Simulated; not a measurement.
Entries from a set of simulations; values are calculated unless marked as measured.

```cif
data_au
_symmetry_space_group_name_H-M 'P 1'
_symmetry_Int_Tables_number 1
_cell_length_a 10.9600
_cell_length_b 12.6830
_cell_length_c 2.7511
_cell_angle_alpha 90.000
_cell_angle_beta 90.000
_cell_angle_gamma 90.000
_cell_volume 382.42
loop_
_atom_site_label
_atom_site_type_symbol
_atom_site_fract_x
_atom_site_fract_y
_atom_site_fract_z
_atom_site_occupancy
Au1 Au 0.50000 0.72949 0.00000 1
Au2 Au 0.50000 0.50000 0.00000 1
Au3 Au 0.30874 0.38564 0.50000 1
Au4 Au 0.30874 0.61436 0.50000 1
Au5 Au 0.69126 0.38564 0.50000 1
Au6 Au 0.69126 0.61436 0.50000 1
Au7 Au 0.50000 0.27051 0.00000 1
_calc_subject 'The perfect Au wire along [110], 7 atoms a period'
_calc_method 'DFT PBE, plane waves, PAW; relaxation of a wire's period; PAW set soft_1 (and 1 further level or step)'
_calc_program 'unnamed code'
_calc_settings_of_one_run 'cutoff 420 eV, 1×1×28 k-mesh, Fermi-Dirac occupations, smearing width 0.05 eV, PAW set soft 1'
_calc_cost '2 runs, 80 s in all on 4 threads of Arm Neoverse V1, shared host (the runs of this entry)'
_calc_notes 'Values taken over the cell’s volume include its vacuum. Spin-orbit coupling is left out.'
_calc_cell_length_pbe '2.751 Å'
_calc_ballistic_conductance_by_band_crossings_a_lower_bound_pbe '6 G₀'
```

[Logs are printed without paths, hosts, clocks, repeated set-up lines and the standing remarks that a program may print on its own settings, such as how far it seeks lower states.]

[Hosts, paths, dates, database ids (printed as entryN), source tags and the programs' standing remarks are cut or masked in the printed files.]
